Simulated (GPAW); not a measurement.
# Li/W(110): work function by functional and basis

How far do functional and basis move the work function of Li/W(110)?

Main program and level: GPAW 26.7.0; GPAW, PAW setups; slab in vacuum, relaxation, in the first sound run; inputs show where later runs differ.

**1. The structure**

The cell holds 5 atoms: 4 W and 1 Li. Cell: a = 2.737 Å, b = 2.737 Å, c = 25.306 Å, α = 90.0°, β = 90.0°, γ = 70.5°. Vacuum lies along c.

**2. Relaxing the atoms**

Forces are removed first; all later runs use this geometry. The lowest 2 atoms are held at bulk positions and keep their forces.

Input file run.py:

```python
import json
import numpy as np
from ase import Atoms
from ase.constraints import FixAtoms
from ase.optimize import BFGS
from gpaw import GPAW, PW

slab = Atoms(
    ['W', 'W', 'W', 'W', 'Li'],
    positions=[
        [0.00000, 0.00000, 8.00000],
        [2.23446, -0.00000, 10.23446],
        [0.00000, 0.00000, 12.46891],
        [2.23446, -0.00000, 14.70337],
        [0.00000, 0.00000, 17.30638]],
    cell=[[2.23446, -1.58, 0.0], [2.23446, 1.58, 0.0], [0.0, 0.0, 25.30638]],
    pbc=[True, True, False])

slab.calc = GPAW(mode=PW(400), xc='PBE', kpts={'size': (12, 12, 1), 'gamma': True},
                 occupations={'name': 'fermi-dirac', 'width': 0.1}, nbands='300%',
                 convergence={'density': 1e-05}, maxiter=200,
                 poissonsolver={'dipolelayer': 'xy'},
                 symmetry={'tolerance': 1e-3, 'extra_ids': [1, 1, 0, 0, 0]}, txt='slab.txt')
result = {}
slab.set_constraint(FixAtoms([0, 1]))
path = []
opt = BFGS(slab, maxstep=0.2)
opt.attach(lambda: path.append((slab.get_potential_energy(), slab.positions.tolist(), slab.get_forces().tolist())))
result['relaxed'] = bool(opt.run(fmax=0.03, steps=40))
result['path'] = path
energy = slab.get_potential_energy()
fermi = slab.calc.get_fermi_level()
v = slab.calc.get_electrostatic_potential().mean((0, 1)) - fermi
n = slab.calc.get_pseudo_density().mean((0, 1))
L = slab.cell[2, 2]
z = np.arange(len(v)) * L / len(v)
low, high = slab.positions[:, 2].min(), slab.positions[:, 2].max()
below, above = np.interp([low - 5.8, high + 5.8], z, v)
slopes = [np.interp(x, z, np.gradient(v, z)) for x in (low - 5.8, high + 5.8)]
eps = np.array([[slab.calc.get_eigenvalues(k, s) for k in range(len(slab.calc.get_ibz_k_points()))]
                for s in range(slab.calc.get_number_of_spins())]) - fermi
top, bottom = eps[eps < 0].max(), eps[eps > 0].min()
dipole = slab.get_dipole_moment()[2]
print(f'energy {energy:.4f} eV, Fermi level {fermi:.4f} eV, dipole {dipole:.5f} e A')
print(f'potential 5.8 A off the faces, from the Fermi level: lower {below:.4f} eV, upper {above:.4f} eV')
print(f'slope of the potential there: lower {slopes[0]:.5f}, upper {slopes[1]:.5f} eV/A')
print(f'nearest levels on the mesh: {top:.4f} and {bottom:.4f} eV')
print('magnetic moment', round(slab.get_magnetic_moment(), 3))
result.update(energy=energy, fermi=fermi, dipole=dipole, below=below, above=above, slopes=slopes, edges=[top, bottom],
              z=z.tolist(), v=v.tolist(), n=n.tolist(), positions=slab.positions.tolist(),
              forces=slab.get_forces(apply_constraint=False).tolist(), moments=slab.get_magnetic_moments().tolist())
json.dump(result, open('result.json', 'w'))
```

Run with:

```
> OMP_NUM_THREADS=1 OPENBLAS_NUM_THREADS=1 python run.py
```

Output:

```text
Step          Energy          fmax
BFGS:    0      -45.804070        0.549867
BFGS:    1      -45.812827        0.538670
BFGS:    2      -45.890247        0.323958
BFGS:    3      -45.893546        0.217084
BFGS:    4      -45.895360        0.219193
BFGS:    5      -45.905478        0.271329
BFGS:    6      -45.909379        0.328941
BFGS:    7      -45.917620        0.355429
BFGS:    8      -45.922863        0.226737
BFGS:    9      -45.925195        0.025080
energy -45.8670 eV, Fermi level 3.0331 eV, dipole 0.06383 e A
potential 5.8 A off the faces, from the Fermi level: lower 4.8863 eV, upper 3.2534 eV
slope of the potential there: lower -0.00021, upper 0.00058 eV/A
nearest levels on the mesh: -0.0000 and 0.0068 eV
magnetic moment 0.0
```

Elapsed: 64 min, on 1 thread of Arm Neoverse V1, shared host; peak memory 0.39 GiB.

Relaxation path:

```tsv
step	energy less that of the first step (eV)	largest force (eV/Å)
1	0.0000	0.5499
2	-0.0087	0.5387
3	-0.0867	0.3240
4	-0.0897	0.2171
5	-0.0916	0.2192
6	-0.1024	0.2713
7	-0.1068	0.3289
8	-0.1163	0.3554
9	-0.1222	0.2267
10	-0.1246	0.0251
```

The atoms that moved most (Å):

```tsv
atom	dx	dy	dz	length
Li5	0.000	0.000	-0.348	0.348
W3	0.000	0.000	0.027	0.027
W4	0.000	0.000	0.019	0.019
```

Final coordinates:

```cif
data_structure
_symmetry_space_group_name_H-M 'P 1'
_symmetry_Int_Tables_number 1
_cell_length_a 2.7366
_cell_length_b 2.7366
_cell_length_c 25.3064
_cell_angle_alpha 90.000
_cell_angle_beta 90.000
_cell_angle_gamma 70.529
_cell_volume 178.69
loop_
_atom_site_label
_atom_site_type_symbol
_atom_site_fract_x
_atom_site_fract_y
_atom_site_fract_z
_atom_site_occupancy
W1 W 0.00000 0.00000 0.31613 1
W2 W 0.50000 0.50000 0.40442 1
W3 W 0.00000 0.00000 0.49378 1
W4 W 0.50000 0.50000 0.58177 1
Li5 Li 0.00000 0.00000 0.67011 1
```

Numbers from this step:

```
dipole along the normal                    : 0.06383 e·Å
levels nearest the Fermi level on the mesh : -1.31e-5, 0.006757 eV from the Fermi level
upper work function                        : 3.253 eV
lower work function                        : 4.886 eV
```

The electrostatic potential energy of an electron (without an applied field's), less the Fermi level, planar mean oscillates, so the rows of the table below give means over windows of 2.32 Å about each position, cut where the curve ends. Its maxima inside the range that stand out by 2 % of the span (Å: eV): 1.8: 4.89, 9.1: -2.77, 11.4: -2.61, 13.6: -2.64, 16.1: 0.830. Its minima: 8.0: -29.3, 10.2: -29.8, 12.5: -29.5, 14.8: -29.0, 17.0: -3.77.

Table of electrostatic potential energy of an electron (without an applied field's), less the Fermi level, planar mean by z; means over each step:

```tsv
z (Å)	electrostatic potential energy of an electron (without an applied field's), less the Fermi level, planar mean (eV)
1.16	4.82
3.48	4.88
5.80	3.83
8.12	-13.8
10.44	-14.3
12.76	-14.2
15.08	-12.9
17.40	-0.682
19.72	3.06
22.04	3.25
24.36	3.29
```

Table of pseudo valence density, planar mean by z:

```tsv
z (Å)	pseudo valence density, planar mean (e/Å³)
4.0	1.5e-4
4.5	5.1e-4
5.0	0.00174
5.5	0.00582
6.0	0.0197
6.5	0.0616
7.0	0.206
7.5	0.798
8.0	1.84
8.5	0.808
9.0	0.374
9.5	0.486
10.0	1.44
10.5	1.37
11.0	0.461
11.5	0.363
12.0	0.804
12.5	1.79
13.0	0.808
13.5	0.367
14.0	0.511
14.5	1.49
15.0	1.36
15.5	0.400
16.0	0.165
16.5	0.0990
17.0	0.0495
17.5	0.0471
18.0	0.0263
18.5	0.0141
19.0	0.00665
19.5	0.00286
20.0	0.00115
20.5	4.5e-4
21.0	1.8e-4
```

The relaxation lowered the energy of the cell by 0.125 eV (energies extrapolated to zero smearing; the optimiser's log prints free energies). The largest force left on a free atom is 0.025 eV/Å.

**3. The slab's potential**

With the geometry fixed, the planar mean of the potential gives the vacuum level on each side.

This step: GPAW, PAW setups; slab in vacuum (GPAW 26.7.0).

Edit run.py of step 2 so:

```diff
@@ -3,4 +3,2 @@
 from ase import Atoms
-from ase.constraints import FixAtoms
-from ase.optimize import BFGS
 from gpaw import GPAW, PW
@@ -12,5 +10,5 @@
         [2.23446, -0.00000, 10.23446],
-        [0.00000, 0.00000, 12.46891],
-        [2.23446, -0.00000, 14.70337],
-        [0.00000, 0.00000, 17.30638]],
+        [0.00000, 0.00000, 12.49588],
+        [2.23446, -0.00000, 14.72243],
+        [0.00000, -0.00000, 16.95815]],
     cell=[[2.23446, -1.58, 0.0], [2.23446, 1.58, 0.0], [0.0, 0.0, 25.30638]],
@@ -22,10 +20,4 @@
                  poissonsolver={'dipolelayer': 'xy'},
-                 symmetry={'tolerance': 1e-3, 'extra_ids': [1, 1, 0, 0, 0]}, txt='slab.txt')
+                 symmetry={'tolerance': 1e-3}, txt='slab.txt')
 result = {}
-slab.set_constraint(FixAtoms([0, 1]))
-path = []
-opt = BFGS(slab, maxstep=0.2)
-opt.attach(lambda: path.append((slab.get_potential_energy(), slab.positions.tolist(), slab.get_forces().tolist())))
-result['relaxed'] = bool(opt.run(fmax=0.03, steps=40))
-result['path'] = path
 energy = slab.get_potential_energy()
```

Output:

```text
energy -45.8670 eV, Fermi level 3.0331 eV, dipole 0.06383 e A
potential 5.8 A off the faces, from the Fermi level: lower 4.8864 eV, upper 3.2533 eV
slope of the potential there: lower -0.00021, upper 0.00058 eV/A
nearest levels on the mesh: -0.0000 and 0.0068 eV
magnetic moment 0.0
```

It took 8.7 min on 1 thread; peak memory 0.39 GiB.

This step gave:

| Item | Value |
| --- | --- |
| levels nearest the Fermi level on the mesh | -1.53e-5, 0.006758 eV from the Fermi level |

Table of electrostatic potential energy of an electron (without an applied field's), less the Fermi level, planar mean by z:

```tsv
z (Å)	electrostatic potential energy of an electron (without an applied field's), less the Fermi level, planar mean (eV)
0.0	4.07
0.5	4.89
1.0	4.89
1.5	4.89
2.0	4.89
2.5	4.89
3.0	4.89
3.5	4.89
4.0	4.88
4.5	4.87
5.0	4.84
5.5	4.71
6.0	4.30
6.5	2.90
7.0	-1.58
7.5	-14.9
8.0	-29.2
8.5	-15.1
9.0	-3.21
9.5	-7.61
10.0	-25.6
10.5	-24.4
11.0	-6.89
11.5	-3.17
12.0	-15.4
12.5	-29.5
13.0	-15.1
13.5	-3.06
14.0	-7.68
14.5	-25.3
15.0	-23.4
15.5	-5.70
16.0	0.610
16.5	-0.793
17.0	-3.74
17.5	-1.25
18.0	1.14
18.5	2.34
19.0	2.88
19.5	3.10
20.0	3.20
20.5	3.23
21.0	3.24
21.5	3.25
22.0	3.25
22.5	3.25
23.0	3.25
23.5	3.25
24.0	3.25
24.5	3.25
25.0	3.42
```

The pseudo valence density, planar mean oscillates, so the rows of the table below give means over windows of 2.32 Å about each position, cut where the curve ends. Its maxima inside the range that stand out by 2 % of the span (Å: e/Å³): 8.0: 1.86, 10.3: 1.78, 12.4: 1.83, 14.8: 1.85. Its minima: 9.1: 0.357, 11.4: 0.339, 13.7: 0.365.

Pseudo valence density, planar mean against z; means over each step:

z (Å), pseudo valence density, planar mean (e/Å³) and a bar:
```
     3.48       0.00 
     5.80       0.03 #
     8.12       0.85 #############################
    10.44       0.86 ##############################
    12.76       0.87 ##############################
    15.08       0.81 ############################
    17.40       0.05 ##
    19.72       0.00 
    22.04       0.00
```

Force by atom:

```tsv
atom	x (eV/Å)	y (eV/Å)	z (eV/Å)	size
W1	0.000	0.000	0.393	0.393
W2	0.000	0.000	-0.404	0.404
W3	0.000	0.000	0.018	0.018
W4	0.000	0.000	-0.025	0.025
Li5	0.000	0.000	0.019	0.019
```

The potential is flat to 5.8e-4 eV/Å where it is read, so the vacuum is wide enough.

**4. OptPBE vdW: xc = "optPBE-vdW"**

The same geometry under optPBE-vdW, to see how far the functional moves the levels against the vacuum (the van der Waals functionals take revPBE setups).

Edit run.py of step 3 so:

```diff
@@ -16,3 +16,3 @@
 
-slab.calc = GPAW(mode=PW(400), xc='PBE', kpts={'size': (12, 12, 1), 'gamma': True},
+slab.calc = GPAW(mode=PW(400), xc='optPBE-vdW', kpts={'size': (12, 12, 1), 'gamma': True},
                  occupations={'name': 'fermi-dirac', 'width': 0.1}, nbands='300%',
```

Output:

```text
energy -113.7692 eV, Fermi level 2.9697 eV, dipole 0.06592 e A
potential 5.8 A off the faces, from the Fermi level: lower 5.0493 eV, upper 3.3624 eV
slope of the potential there: lower -0.00029, upper 0.00108 eV/A
nearest levels on the mesh: -0.0168 and 0.0034 eV
magnetic moment 0.0
```

Run time: 8.4 min. Hardware: 1 thread; peak memory 0.51 GiB.

Numbers from this step:

| Item | Value |
| --- | --- |
| dipole along the normal | 0.06592 e·Å |
| levels nearest the Fermi level on the mesh | -0.01679, 0.003404 eV from the Fermi level |
| upper work function | 3.362 eV |
| lower work function | 5.049 eV |

The electrostatic potential energy of an electron (without an applied field's), less the Fermi level, planar mean oscillates, so the rows of the table below give means over windows of 2.32 Å about each position, cut where the curve ends. Its maxima inside the range that stand out by 2 % of the span (Å: eV): 1.8: 5.05, 9.1: -2.85, 11.4: -2.69, 13.6: -2.72, 16.1: 0.780. Its minima: 8.0: -29.2, 10.2: -29.7, 12.5: -29.4, 14.8: -29.0, 17.0: -3.78.

The electrostatic potential energy of an electron (without an applied field's), less the Fermi level, planar mean by z; means over each step:

```tsv
z (Å)	electrostatic potential energy of an electron (without an applied field's), less the Fermi level, planar mean (eV)
1.16	4.98
3.48	5.04
5.80	3.92
8.12	-13.8
10.44	-14.3
12.76	-14.2
15.08	-12.9
17.40	-0.690
19.72	3.13
22.04	3.36
24.36	3.40
```

The pseudo valence density, planar mean oscillates, so the rows of the table below give means over windows of 2.32 Å about each position, cut where the curve ends. Its maxima inside the range that stand out by 2 % of the span (Å: e/Å³): 8.0: 1.86, 10.3: 1.78, 12.4: 1.84, 14.8: 1.85. Its minima: 9.1: 0.354, 11.4: 0.336, 13.7: 0.362.

Table of pseudo valence density, planar mean by z; means over each step:

z (Å), pseudo valence density, planar mean (e/Å³) and a bar:
```
     3.48       0.00 
     5.80       0.03 #
     8.12       0.85 #############################
    10.44       0.86 ##############################
    12.76       0.87 ##############################
    15.08       0.81 ############################
    17.40       0.05 ##
    19.72       0.00 
    22.04       0.00
```

Force by atom:

```tsv
atom	x (eV/Å)	y (eV/Å)	z (eV/Å)	size
W1	0.000	0.000	0.098	0.098
W2	0.000	0.000	-0.388	0.388
W3	0.000	0.000	-0.001	0.001
W4	0.000	0.000	0.214	0.214
Li5	0.000	0.000	0.077	0.077
```

The upper face's work function is 3.362 eV, against 3.253 eV in the first plane-wave PBE run at this geometry.

**5. Self-consistent run: xc = "revPBE"**

The same geometry under revPBE, to see how far the functional moves the levels against the vacuum.

Edit run.py of step 4 so:

```diff
@@ -16,3 +16,3 @@
 
-slab.calc = GPAW(mode=PW(400), xc='optPBE-vdW', kpts={'size': (12, 12, 1), 'gamma': True},
+slab.calc = GPAW(mode=PW(400), xc='revPBE', kpts={'size': (12, 12, 1), 'gamma': True},
                  occupations={'name': 'fermi-dirac', 'width': 0.1}, nbands='300%',
```

Output:

```text
energy -44.0540 eV, Fermi level 3.1114 eV, dipole 0.06210 e A
potential 5.8 A off the faces, from the Fermi level: lower 4.7736 eV, upper 3.1847 eV
slope of the potential there: lower -0.00022, upper 0.00063 eV/A
nearest levels on the mesh: -0.0016 and 0.0024 eV
magnetic moment 0.0
```

Wall time 8.1 min (1 thread); peak memory 0.39 GiB.

Numbers from this step:

```
dipole along the normal                    : 0.06210 e·Å
levels nearest the Fermi level on the mesh : -0.001554, 0.002357 eV from the Fermi level
upper work function                        : 3.185 eV
lower work function                        : 4.774 eV
```

The electrostatic potential energy of an electron (without an applied field's), less the Fermi level, planar mean oscillates, so the rows of the table below give means over windows of 2.32 Å about each position, cut where the curve ends. Its maxima inside the range that stand out by 2 % of the span (Å: eV): 1.8: 4.77, 9.1: -2.84, 11.4: -2.68, 13.6: -2.71, 16.1: 0.744. Its minima: 8.0: -29.4, 10.2: -29.9, 12.5: -29.5, 14.8: -29.1, 17.0: -3.85.

The electrostatic potential energy of an electron (without an applied field's), less the Fermi level, planar mean by z; means over each step:

z (Å), electrostatic potential energy of an electron (without an applied field's), less the Fermi level, planar mean (eV) and a bar from the least value:
```
     1.16        4.7 ##############################
     3.48        4.8 ##############################
     5.80        3.7 ############################
     8.12      -13.9 #
    10.44      -14.3 
    12.76      -14.3 
    15.08      -13.0 ##
    17.40       -0.8 #####################
    19.72        3.0 ###########################
    22.04        3.2 ############################
    24.36        3.2 ############################
```

The upper face's work function is 3.185 eV, against 3.253 eV in the first plane-wave PBE run at this geometry.

**6. Self-consistent run: xc = "RPBE"**

The same geometry under RPBE, to see how far the functional moves the levels against the vacuum.

Edit run.py of step 5 so:

```diff
@@ -16,3 +16,3 @@
 
-slab.calc = GPAW(mode=PW(400), xc='revPBE', kpts={'size': (12, 12, 1), 'gamma': True},
+slab.calc = GPAW(mode=PW(400), xc='RPBE', kpts={'size': (12, 12, 1), 'gamma': True},
                  occupations={'name': 'fermi-dirac', 'width': 0.1}, nbands='300%',
```

Output:

```text
energy -43.6746 eV, Fermi level 3.1250 eV, dipole 0.06147 e A
potential 5.8 A off the faces, from the Fermi level: lower 4.7579 eV, upper 3.1852 eV
slope of the potential there: lower -0.00022, upper 0.00065 eV/A
nearest levels on the mesh: -0.0032 and 0.0006 eV
magnetic moment 0.0
```

Run time: 8.5 min. Hardware: 1 thread; peak memory 0.39 GiB.

This step gave:

* dipole along the normal: 0.06147 e·Å
* levels nearest the Fermi level on the mesh: -0.003167, 5.61e-4 eV from the Fermi level
* lower work function: 4.758 eV

The electrostatic potential energy of an electron (without an applied field's), less the Fermi level, planar mean oscillates, so the rows of the table below give means over windows of 2.32 Å about each position, cut where the curve ends. Its maxima inside the range that stand out by 2 % of the span (Å: eV): 1.8: 4.76, 9.1: -2.87, 11.4: -2.70, 13.6: -2.74, 16.1: 0.735. Its minima: 8.0: -29.4, 10.2: -29.9, 12.5: -29.6, 14.8: -29.1, 17.0: -3.85.

The electrostatic potential energy of an electron (without an applied field's), less the Fermi level, planar mean by z; means over each step:

```tsv
z (Å)	electrostatic potential energy of an electron (without an applied field's), less the Fermi level, planar mean (eV)
1.16	4.69
3.48	4.75
5.80	3.70
8.12	-13.9
10.44	-14.3
12.76	-14.3
15.08	-13.0
17.40	-0.758
19.72	2.99
22.04	3.18
24.36	3.22
```

The upper face's work function is 3.185 eV, against 3.253 eV in the first plane-wave PBE run at this geometry.

**7. Self-consistent run: xc = "vdW-DF2"**

The same geometry under vdW-DF2, to see how far the functional moves the levels against the vacuum (the van der Waals functionals take revPBE setups).

Edit run.py of step 6 so:

```diff
@@ -16,3 +16,3 @@
 
-slab.calc = GPAW(mode=PW(400), xc='RPBE', kpts={'size': (12, 12, 1), 'gamma': True},
+slab.calc = GPAW(mode=PW(400), xc='vdW-DF2', kpts={'size': (12, 12, 1), 'gamma': True},
                  occupations={'name': 'fermi-dirac', 'width': 0.1}, nbands='300%',
```

Output:

```text
energy -643.5963 eV, Fermi level 3.0373 eV, dipole 0.06752 e A
potential 5.8 A off the faces, from the Fermi level: lower 5.1173 eV, upper 3.3891 eV
slope of the potential there: lower -0.00041, upper 0.00143 eV/A
nearest levels on the mesh: -0.0079 and 0.0003 eV
magnetic moment 0.0
```

It took 9.1 min on 1 thread; peak memory 0.51 GiB.

Numbers from this step:

```
dipole along the normal                    : 0.06752 e·Å
levels nearest the Fermi level on the mesh : -0.007890, 3.38e-4 eV from the Fermi level
upper work function                        : 3.389 eV
lower work function                        : 5.117 eV
```

The upper face's work function is 3.389 eV, against 3.253 eV in the first plane-wave PBE run at this geometry.

**8. Self-consistent run: xc = "LDA"**

The same geometry under LDA, to see how far the functional moves the levels against the vacuum.

Edit run.py of step 7 so:

```diff
@@ -16,3 +16,3 @@
 
-slab.calc = GPAW(mode=PW(400), xc='vdW-DF2', kpts={'size': (12, 12, 1), 'gamma': True},
+slab.calc = GPAW(mode=PW(400), xc='LDA', kpts={'size': (12, 12, 1), 'gamma': True},
                  occupations={'name': 'fermi-dirac', 'width': 0.1}, nbands='300%',
```

Output:

```text
energy -50.5877 eV, Fermi level 2.7891 eV, dipole 0.06948 e A
potential 5.8 A off the faces, from the Fermi level: lower 5.1517 eV, upper 3.3736 eV
slope of the potential there: lower -0.00016, upper 0.00056 eV/A
nearest levels on the mesh: -0.0039 and 0.0088 eV
magnetic moment 0.0
```

Run time: 8.5 min. Hardware: 1 thread; peak memory 0.39 GiB.

This step gave:

```
dipole along the normal                    : 0.06948 e·Å
levels nearest the Fermi level on the mesh : -0.003891, 0.008794 eV from the Fermi level
upper work function                        : 3.374 eV
lower work function                        : 5.152 eV
```

Table of electrostatic potential energy of an electron (without an applied field's), less the Fermi level, planar mean by z:

```tsv
z (Å)	electrostatic potential energy of an electron (without an applied field's), less the Fermi level, planar mean (eV)
0.0	4.26
0.5	5.15
1.0	5.15
1.5	5.15
2.0	5.15
2.5	5.15
3.0	5.15
3.5	5.15
4.0	5.15
4.5	5.14
5.0	5.10
5.5	4.98
6.0	4.57
6.5	3.18
7.0	-1.28
7.5	-14.6
8.0	-28.9
8.5	-14.8
9.0	-2.86
9.5	-7.25
10.0	-25.2
10.5	-24.1
11.0	-6.54
11.5	-2.83
12.0	-15.1
12.5	-29.1
13.0	-14.7
13.5	-2.71
14.0	-7.32
14.5	-25.0
15.0	-23.0
15.5	-5.38
16.0	0.862
16.5	-0.611
17.0	-3.61
17.5	-1.13
18.0	1.24
18.5	2.43
19.0	2.98
19.5	3.22
20.0	3.31
20.5	3.35
21.0	3.36
21.5	3.37
22.0	3.37
22.5	3.37
23.0	3.37
23.5	3.37
24.0	3.37
24.5	3.37
25.0	3.55
```

The upper face's work function is 3.374 eV, against 3.253 eV in the first plane-wave PBE run at this geometry.

(Continued in part 2 of 2.)

[Logs are printed without paths, hosts, clocks, repeated set-up lines and the standing remarks that a program may print on its own settings, such as how far it seeks lower states.]

[Hosts, paths, dates, database ids (printed as entryN), source tags and the programs' standing remarks are cut or masked in the printed files.]
